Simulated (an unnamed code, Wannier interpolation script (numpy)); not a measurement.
**Spin Hall response of 2H NiSe2 monolayer**

Wanted: a Wannier model of 2H NiSe2 monolayer with spin–orbit coupling and its spin Hall conductivity.

Method: PBE, plane waves, spinors with spin–orbit coupling; Wannier interpolation on the unnamed code's states.

## 1. The structure

The cell holds 3 atoms: 1 Ni and 2 Se. Its edges and angles: a = 3.109 Å, b = 3.109 Å, c = 16.160 Å, α = 90.0°, β = 90.0°, γ = 120.0°. own sheet built from covalent radii, 13 A of vacuum; start for a relaxation. Vacuum lies along c.

 

## 2. Coarse relaxation

The built sheet is only a guess, so atoms and in-plane cell are relaxed first, cheaply: no spin–orbit coupling and a coarse mesh. The height of the cell is held.

Input file input.yaml:

```yaml
crystal:
  lattice:
    - [3.10856, 0.0, 0.0]
    - [-1.55428, 2.692092, 0.0]
    - [0.0, 0.0, 16.16]
  atoms:
    - { symbol: Ni, position: [0.0, 0.0, 0.5] }
    - { symbol: Se, position: [0.33333333, 0.66666667, 0.59777989] }
    - { symbol: Se, position: [0.33333333, 0.66666667, 0.40222011] }
kpoints:
  mp_grid: { grid: [6, 6, 1] }
scf:
  occupations: { method: fermi_dirac, width: 0.05 }
  max_iter: 100
  lower_state_search: "off"
hamiltonian:
  xc: pbe
  pseudopotentials: { kind: paw, paw: { folder: soft_1 } }
relax:
  adjacent_minimum: "off"
  f_tol: 0.05
  max_steps: 40
  cell: { fix: [c, alpha, beta] }
```

Launch:

```bash
> dft run input.yaml --threads 4 --pin off --max-ram 10240MiB --backend cpu --events-out ev --progress --plain --runs-dir out
```

Numbers of over 12 decimals in the logs are rounded to 6 here.

Log:

```text
Engine: dft, aarch64-unknown-linux-gnu
Pseudopotentials: kind: paw
Pseudopotential: Ni, paw, valence charge 18, recommended cutoff 420 eV (normal), soft_1/Ni.paw
Pseudopotential: Se, paw, valence charge 16, recommended cutoff 420 eV (normal), soft_1/Se.paw
Functional definition: PBE
  parameter kappa = 0.804
  parameter beta = 0.066725
  exchange = pbe_x(kappa = kappa, mu = beta*pi^2/3)
[...]
F+E_penalty+E_count = -16778.14379328 eV   max|allowed force component| = 1.153e-2 eV/Å   (the final SCF, on the basis selected at the relaxed cell)
  cell:  # Å, volume = 176.1028 Å³
    - [3.547294, 0, 0]
    - [-1.773647, 3.072046, 0]
    - [0, 0, 16.16]
  atoms:
    - { symbol: Ni, position: [3.700743442989875e-17, 3.2895496857430804e-17, 0.500000] }
    - { symbol: Se, position: [0.333333, 0.666667, 0.579450] }
    - { symbol: Se, position: [0.333333, 0.666667, 0.420550] }
[key lines of the parts left out:]
SCF converged after 9 iterations
Free energy (F): -16778.143793 eV
Fermi energy:    0.686833 eV
P = ⅓ Tr σ = -0.0203 GPa (-0.203 kbar)
```

Run time: 14 s. Hardware: 4 threads of Arm Neoverse V1, shared host; peak memory 0.46 GiB.

Step by step:

| step | energy less that of the first step (eV) | largest force component (eV/Å) | pressure (GPa) | volume (Å³) |
| --- | --- | --- | --- | --- |
| 1 | 0.0000 | 0.1803 | 2.57 | 135.24 |
| 2 | -0.2303 | 0.4251 | 0.38 | 148.74 |
| 3 | -0.3562 | 0.0613 | 0.05 | 162.90 |
| 4 | -0.3587 | 0.0139 | 0.03 | 165.38 |
| 5 | -0.3588 | 0.0042 | -0.01 | 165.56 |
| 6* | -0.3735 | 0.0024 | 0.17 | 165.56 |
| 7 | -0.3763 | 0.0218 | 0.04 | 168.09 |
| 8 | -0.3782 | 0.0362 | -0.01 | 170.85 |
| 9 | -0.3648 | 0.2907 | 0.12 | 184.11 |
| 10 | -0.3791 | 0.0374 | -0.02 | 172.48 |
| 11 | -0.3772 | 0.1047 | 0.09 | 180.11 |
| 12 | -0.3800 | 0.0323 | -0.04 | 174.95 |
| 13 | -0.3793 | 0.0865 | 0.17 | 177.36 |
| 14 | -0.3802 | 0.0108 | -0.01 | 176.10 |
| 15* | -0.3810 | 0.0115 | -0.02 | 176.10 |

Relaxation steps marked * repeat the geometry before them on a plane-wave basis chosen anew for their cell, so energy and pressure can jump there. Relaxation steps 9, 11, 13 were tried and not accepted.

Forces are held to the 12 operations that the run works with; a distortion that breaks them can't arise in this run.

| cell as run | before | after | change |
| --- | --- | --- | --- |
| a (Å) | 3.109 | 3.547 | +14.1 % |
| b (Å) | 3.109 | 3.547 | +14.1 % |

The atoms that moved most (Å, along periodic axes as changes of fractional coordinates times the final cell, across vacuum about the mean position):

| atom | dx | dy | dz | length |
| --- | --- | --- | --- | --- |
| Se3 | 0.000 | 0.000 | 0.296 | 0.296 |
| Se2 | 0.000 | 0.000 | -0.296 | 0.296 |

The relaxed structure:

```cif
data_structure
_symmetry_space_group_name_H-M 'P 1'
_symmetry_Int_Tables_number 1
_cell_length_a 3.5473
_cell_length_b 3.5473
_cell_length_c 16.1600
_cell_angle_alpha 90.000
_cell_angle_beta 90.000
_cell_angle_gamma 120.000
_cell_volume 176.10
loop_
_atom_site_label
_atom_site_type_symbol
_atom_site_fract_x
_atom_site_fract_y
_atom_site_fract_z
_atom_site_occupancy
Ni1 Ni 0.00000 0.00000 0.50000 1
Se2 Se 0.33333 0.66667 0.57945 1
Se3 Se 0.33333 0.66667 0.42055 1
```

## 3. Relaxation

A finer mesh and a tighter force limit carry the relaxation on; a new start also renews the basis for the changed cell.

input.yaml, the sections that differ from step 2:

```yaml
crystal:
  lattice:
    - [3.5472935293, 0.0, 0.0]
    - [-1.7736467647, 3.0720463111, 0.0]
    - [0.0, 0.0, 16.16]
  atoms:
    - { symbol: Ni, position: [0.0, 0.0, 0.5] }
    - { symbol: Se, position: [0.3333333333, 0.6666666667, 0.5794501787] }
    - { symbol: Se, position: [0.3333333333, 0.6666666667, 0.4205498213] }
kpoints:
  mp_grid: { grid: [8, 8, 1] }
relax:
  adjacent_minimum: "off"
  f_tol: 0.01
  max_steps: 60
  cell: { fix: [c, alpha, beta] }
# scf, hamiltonian: as in step 2
```

Log:

```text
[...]
Crystal: 3 atoms, lattice volume = 176.103 Å³
Basis set: ecut = 420 eV, 3421 PW (Γ), exchange–correlation on 48×48×240 points (8 copies of the dense FFT grid, shifted against one another)
Bands: 30, of which v1, the nominal top of the filled ones, is band 25 counted from 1 (24 counted from 0)
Symmetry: 12 space group operations
[...]
k-points: 10 of 64 (time reversal used)
[...]
P = ⅓ Tr σ = 0.0053 GPa (0.053 kbar)
--- Relaxed structure (3 steps of the walk, 3 accepted, 1 SCFs on fresh bases) ---
[...]
cell:  # Å, volume = 172.8290 Å³
    - [3.514167, 2.85979454247407e-11, 0]
    - [-1.757083, 3.043358, 0]
    - [0, 0, 16.16]
  atoms:
    - { symbol: Ni, position: [0, -2.8783559898885975e-17, 0.5] }
    - { symbol: Se, position: [0.333333, 0.666667, 0.580707] }
    - { symbol: Se, position: [0.333333, 0.666667, 0.419293] }
[key lines of the parts left out:]
SCF converged after 8 iterations
Free energy (F): -16778.155555 eV
Fermi energy:    0.688345 eV
```

Elapsed: 5.1 s, on 4 threads; peak memory 0.46 GiB; 18 s of CPU time.

Relaxation path:

| step | energy less that of the first step (eV) | largest force component (eV/Å) | pressure (GPa) | volume (Å³) |
| --- | --- | --- | --- | --- |
| 1 | 0.0000 | 0.0522 | -0.09 | 176.10 |
| 2 | -0.0019 | 0.0349 | -0.06 | 174.94 |
| 3 | -0.0032 | 0.0033 | 0.00 | 172.83 |
| 4* | -0.0030 | 0.0031 | 0.01 | 172.83 |

Relaxation steps marked * repeat the geometry before them on a plane-wave basis chosen anew for their cell, so energy and pressure can jump there.

The run keeps the 12 symmetry operations that it works with, so distortions that break them were not tested.

| cell as run | before | after | change |
| --- | --- | --- | --- |
| a (Å) | 3.547 | 3.514 | -0.9 % |
| b (Å) | 3.547 | 3.514 | -0.9 % |

The atoms that moved most (Å, along periodic axes as changes of fractional coordinates times the final cell, across vacuum about the mean position):

| atom | dx | dy | dz | length |
| --- | --- | --- | --- | --- |
| Se3 | 0.000 | 0.000 | -0.020 | 0.020 |
| Se2 | 0.000 | 0.000 | 0.020 | 0.020 |

Final coordinates:

```cif
data_structure
_symmetry_space_group_name_H-M 'P 1'
_symmetry_Int_Tables_number 1
_cell_length_a 3.5142
_cell_length_b 3.5142
_cell_length_c 16.1600
_cell_angle_alpha 90.000
_cell_angle_beta 90.000
_cell_angle_gamma 120.000
_cell_volume 172.83
loop_
_atom_site_label
_atom_site_type_symbol
_atom_site_fract_x
_atom_site_fract_y
_atom_site_fract_z
_atom_site_occupancy
Ni1 Ni 0.00000 0.00000 0.50000 1
Se2 Se 0.33333 0.66667 0.58071 1
Se3 Se 0.33333 0.66667 0.41929 1
```

## 4. The state with spin–orbit coupling

Without spin–orbit coupling the spin Hall conductivity of a non-magnetic crystal vanishes, so the run uses two-component states. It also sets the energy scale for the windows of the Wannier step. A path through the zone is solved too, as a test for the model.

Input file input.yaml:

```yaml
crystal:
  lattice:
    - [3.514166597, 0.0, 0.0]
    - [-1.7570832985, 3.0433575461, 0.0]
    - [0.0, 0.0, 16.16]
  atoms:
    - { symbol: Ni, position: [0.0, 0.0, 0.5] }
    - { symbol: Se, position: [0.3333333333, 0.6666666667, 0.5807070225] }
    - { symbol: Se, position: [0.3333333333, 0.6666666667, 0.4192929775] }
kpoints:
  mp_grid: { grid: [7, 7, 1] }
  band_path:
    path:
      - [0.0, 0.0, 0.0]
      - [0.5, 0.0, 0.0]
      - [0.3333333333, 0.3333333333, 0.0]
      - [0.0, 0.0, 0.0]
    npoints: 15
scf:
  occupations: { method: fermi_dirac, width: 0.1 }
  n_extra_bands: 8
  max_iter: 120
  lower_state_search: "off"
hamiltonian:
  xc: pbe
  pseudopotentials: { kind: paw_fr, paw: { folder: soft_1 } }
magnetization:
  noncollinear: true
  spin_orbit: true
output:
  write_bands: true
  eigenvalues: true
checkpoint:
  write: ck
basis:
  ecutrho_ratio: 6
```

Log:

```text
[...]
non-collinear run that drives no moment, with spin-orbit: no starting moment large enough to seed its density (crystal.atoms[].spin), no starting occupations that ask for one, no magnetisation constraint and no magnetic field, so the semilocal B_xc is pinned to zero
Crystal: 3 atoms, lattice volume = 172.829 Å³
Basis set: ecut = 420 eV, 3349 PW (Γ)
Bands: 58, of which v1, the nominal top of the filled ones, is band 50 counted from 1 (49 counted from 0)
Symmetry: 12 space group operations + 12 with time reversal
[...]
k-points: 8 of 49 (time reversal used)
Projection manifold: j_resolved (fully-relativistic pseudo-atomic orbitals)
[...]
SCF iter   1: F=—  HF=-16780.700283 eV  |F-HF|=—  |Δ(HF+E_count)|=         —  Δρ=9.07e-2  dr2=1.54e1  dr2_m=0.00e0 (ungated)  ethr=3.10e-3  |M|=0.00e0 ∫|m|=0.00e0 μB  |m|>n=0.0e0 m-floor=0.0e0 τ_xc=0.0e0  β_m=1.00  ⟨swp⟩=13.0  Hψ=2508  notcnv=0
[...]
spin=Noncollinear: LDOS preconditioning applied to the charge; magnetization (m_x, m_y, m_z) channels mix plain (no charge-response kernel on spin).
SCF iter   2: F=—  HF=-16783.051330 eV  |F-HF|=—  |Δ(HF+E_count)|=    2.35e0  Δρ=2.03e-1  dr2=5.93e1  dr2_m=0.00e0 (ungated)  ethr=3.10e-3  |M|=0.00e0 ∫|m|=0.00e0 μB  |m|>n=0.0e0 m-floor=0.0e0 τ_xc=0.0e0  β_m=0.50  ⟨swp⟩=6.4  Hψ=1307  notcnv=0  defer=1  recentre
[...]
SCF iter  10: F=-16778.829540 eV  HF=-16778.829540 eV  |F-HF|=5.61e-9  |Δ(HF+E_count)|=   2.64e-8  Δρ=2.53e-6  dr2=9.12e-9  dr2_m=0.00e0 (ungated)  ethr=2.00e-10  |M|=0.00e0 ∫|m|=0.00e0 μB  |m|>n=0.0e0 m-floor=0.0e0 τ_xc=0.0e0  ⟨swp⟩=8.0  Hψ=1778  notcnv=0
SCF 1 converged in 10 iterations: F = -16778.829540 eV  dr2 = 9.12e-9
[...]
NSCF: frozen V_eff on 46 k-points
SCF converged after 10 iterations
Magnetization: |M| = 0.0000 μB,  M = (+0.0000, +0.0000, +0.0000) μB
Absolute magnetization: 0.0000 μB (∫|m|)
  site 0: m = (+0.0000, +0.0000, +0.0000) μB, |m| = 0.0000 μB  (R = 0.99 Å)
  site 1: m = (+0.0000, +0.0000, +0.0000) μB, |m| = 0.0000 μB  (R = 0.99 Å)
  site 2: m = (+0.0000, +0.0000, +0.0000) μB, |m| = 0.0000 μB  (R = 0.99 Å)
Free energy (F): -16778.829540 eV
[...]
Internal energy: -16778.757932 eV  (E = F + TS)
E sigma→0 (E₀):  -16778.793736 eV
Entropy (-TS):   -0.071608 eV (-23.869 meV/atom)
Fermi energy:    0.677942 eV
[...]
--- Band table (eV; the first three rows and the last of 8) ---
  k-point 0: bands = [... 46 lower, 1.2248, 1.2248, 1.3300, 1.3300, 1.4151, 1.4151, 1.7377, 1.7377, ... 4 higher]
  k-point 1: bands = [... 46 lower, 0.4018, 0.4018, 0.7595, 0.7595, 0.8686, 0.8686, 1.6089, 1.6089, ... 4 higher]
  k-point 2: bands = [... 46 lower, -0.4038, -0.4038, 0.0236, 0.0236, 1.1308, 1.1308, 1.6191, 1.6191, ... 4 higher]
  k-point 7: bands = [... 46 lower, -1.3532, -1.2551, -0.4382, -0.2838, 0.6221, 0.6562, 2.0341, 2.0548, ... 4 higher]
```

Wall time 24 s (4 threads); peak memory 1.1 GiB; 92 s of CPU time.

Numbers from this step:

| Quantity | Value |
| --- | --- |
| Fermi energy | 0.6779 eV |

The run, held to time reversal, converged; its Fermi energy lies at 0.68 eV on this program's zero.

## 5. Topological invariants

The run restarts from the converged density, follows the filled states over planes of the zone, and reads parities where the symmetry of the state allows it.

input.yaml, the sections that differ from step 4:

```yaml
kpoints:
  mp_grid: { grid: [7, 7, 1] }
checkpoint:
  read: ck
output:
  topological_invariants: true
# crystal, scf, hamiltonian, magnetization, basis: as in step 4
```

Log:

```text
[...]
Crystal: 3 atoms, lattice volume = 172.829 Å³
Basis set: ecut = 420 eV, 3349 PW (Γ)
Bands: 58, of which v1, the nominal top of the filled ones, is band 50 counted from 1 (49 counted from 0)
Symmetry: 12 space group operations + 12 with time reversal
[...]
k-points: 8 of 49 (time reversal used)
[...]
smallest direct gap kept (no minimum is searched for): 0.0044 eV, known to 7.4e-4 eV, at k = (0.0603, 0.0592, 0.0000) in reciprocal vectors
  plane       ν
  k3 = 0      –   in a cell that reaches it, or an image of one, bands 50 and 51 are not found separated: smallest gap kept 0.0044 eV, known to 7.4e-4 eV, at k = (0.0603, 0.0592, 0.0000) in reciprocal vectors
[key lines of the parts left out:]
Converged-ψ floor refinement (derivative, response, wavefunction or occupation consumer): ⟨swp⟩=5.6  Hψ=2944  notcnv=0
SCF converged after 3 iterations
Magnetization: |M| = 0.0000 μB,  M = (+0.0000, +0.0000, +0.0000) μB
Free energy (F): -16778.829540 eV
Fermi energy:    0.677951 eV
```

It took 41 s on 4 threads; peak memory 1.4 GiB; 2.6 min of CPU time.

Planes of the zone:

| normal | place | result |
| --- | --- | --- |
| b3 | centre | bands touch or are unresolved |

The lowest 50 bands and the next ones touch, or come too close for this mesh to tell, so no index of the whole zone is read.

## 6. Wannier functions

Hall sums need up to millions of k-points, far too many to solve directly. Wannier functions carry the Hamiltonian from a coarse mesh to any point. States in the frozen window are kept exactly on the mesh, and the wide outer window gives the s and p orbitals states to project on.

Trial orbitals: Ni 4s, Ni 3d, Se 4s and Se 4p (28 spinor functions). The windows are counted from the Fermi energy of the run before: outer to 10.1 eV above it, frozen to 3.0 eV.

Changes to input.yaml since step 5:

```diff
@@ -27,2 +27,10 @@
 output:
-  topological_invariants: true
+  wannier:
+    kmesh: [5, 5, 1]
+    projections:
+      - { species: Ni, l: s, shell: 4 }
+      - { species: Ni, l: d, shell: 3 }
+      - { species: Se, l: s, shell: 4 }
+      - { species: Se, l: p, shell: 4 }
+    seedname: w
+    disentanglement: { window: [-15.07, 10.77], frozen_window: [-15.07, 3.68] }
```

Log:

```text
[...]
Crystal: 3 atoms, lattice volume = 172.829 Å³
Basis set: ecut = 420 eV, 3349 PW (Γ)
Bands: 58, of which v1, the nominal top of the filled ones, is band 50 counted from 1 (49 counted from 0)
Symmetry: 12 space group operations + 12 with time reversal
[...]
k-points: 8 of 49 (time reversal used)
Projection manifold: j_resolved (fully-relativistic pseudo-atomic orbitals)
[...]
SCF iter   3: F=-16778.829540 eV  HF=-16778.829540 eV  |F-HF|=5.86e-9  |Δ(HF+E_count)|=   7.69e-9  Δρ=1.88e-6  dr2=6.50e-9  dr2_m=0.00e0 (ungated)  ethr=2.40e-11  |M|=0.00e0 ∫|m|=0.00e0 μB  |m|>n=0.0e0 m-floor=0.0e0 τ_xc=0.0e0  ⟨swp⟩=1.0  Hψ=1380  notcnv=0
SCF 1 converged in 3 iterations: F = -16778.829540 eV  dr2 = 6.50e-9
[...]
WARN: eigensolver did not converge (k=0): 4 band(s) unlocked after 20 sweeps at ethr=2.29e-12 eV (storage-precision floor; scheduled 1.00e-12 eV) (lowest unlocked band 54, counted from 0; max residual 1.11e-3 eV among the unlocked bands, 1.11e-3 eV over every band; other slots of this pass that fall short are told together in one closing line; warning suppressed until the next SCF loop or pass starts)
WARN: eigensolver did not converge in 7 slots of this pass, the one above among them; of largest residual over every band (k=4): 2 band(s) unlocked (lowest unlocked band 56, counted from 0; max residual 8.37e-3 eV among the unlocked bands, 8.37e-3 eV over every band); of lowest unlocked band (k=0): band 54
the Wannier pass solved 8 of the 25 points of its mesh, and has the states at the others by symmetry: states obtained by the crystal's operations at points that were solved too leave a residual of 6.49e-13 eV (read by the count's bands and the next), within 1.11e-5 eV
[...]
SCF converged after 3 iterations
Magnetization: |M| = 0.0000 μB,  M = (+0.0000, +0.0000, +0.0000) μB
Absolute magnetization: 0.0000 μB (∫|m|)
  site 0: m = (+0.0000, +0.0000, +0.0000) μB, |m| = 0.0000 μB  (R = 0.99 Å)
  site 1: m = (+0.0000, +0.0000, +0.0000) μB, |m| = 0.0000 μB  (R = 0.99 Å)
  site 2: m = (+0.0000, +0.0000, +0.0000) μB, |m| = 0.0000 μB  (R = 0.99 Å)
Free energy (F): -16778.829540 eV
[...]
Internal energy: -16778.757932 eV  (E = F + TS)
E sigma→0 (E₀):  -16778.793736 eV
Entropy (-TS):   -0.071608 eV (-23.869 meV/atom)
Fermi energy:    0.677951 eV
[...]
--- Band table (eV; the first three rows and the last of 8) ---
  k-point 0: bands = [... 46 lower, 1.2249, 1.2249, 1.3300, 1.3300, 1.4151, 1.4151, 1.7377, 1.7377, ... 4 higher]
  k-point 1: bands = [... 46 lower, 0.4018, 0.4018, 0.7595, 0.7595, 0.8686, 0.8686, 1.6089, 1.6089, ... 4 higher]
  k-point 2: bands = [... 46 lower, -0.4038, -0.4038, 0.0236, 0.0236, 1.1308, 1.1308, 1.6191, 1.6191, ... 4 higher]
  k-point 7: bands = [... 46 lower, -1.3532, -1.2551, -0.4382, -0.2838, 0.6221, 0.6562, 2.0341, 2.0548, ... 4 higher]
```

Wall time 21 s (4 threads); peak memory 1.1 GiB; 78 s of CPU time.

The run warns that some states missed the solver's threshold; the test on the path below shows whether that reached the model.

The run wrote the overlaps, projections and energies for the next step.

[end of part 1 of 2]

[Logs and program files are shortened in this print: banners, set-up blocks, solver, clock and traceback lines can be left out without a mark of their own.]

[Logs are printed without paths, hosts, clocks, repeated set-up lines and the standing remarks that a program may print on its own settings, such as how far it seeks lower states.]

[Hosts, paths, dates, database ids (printed as entryN), source tags and the programs' standing remarks are cut or masked in the printed files.]

[Where a cell is said to come from a database of computed structures, the database is the Materials Project.]

[Lattice constants of own cells that a recipe calls measured were typed without a cited source.]
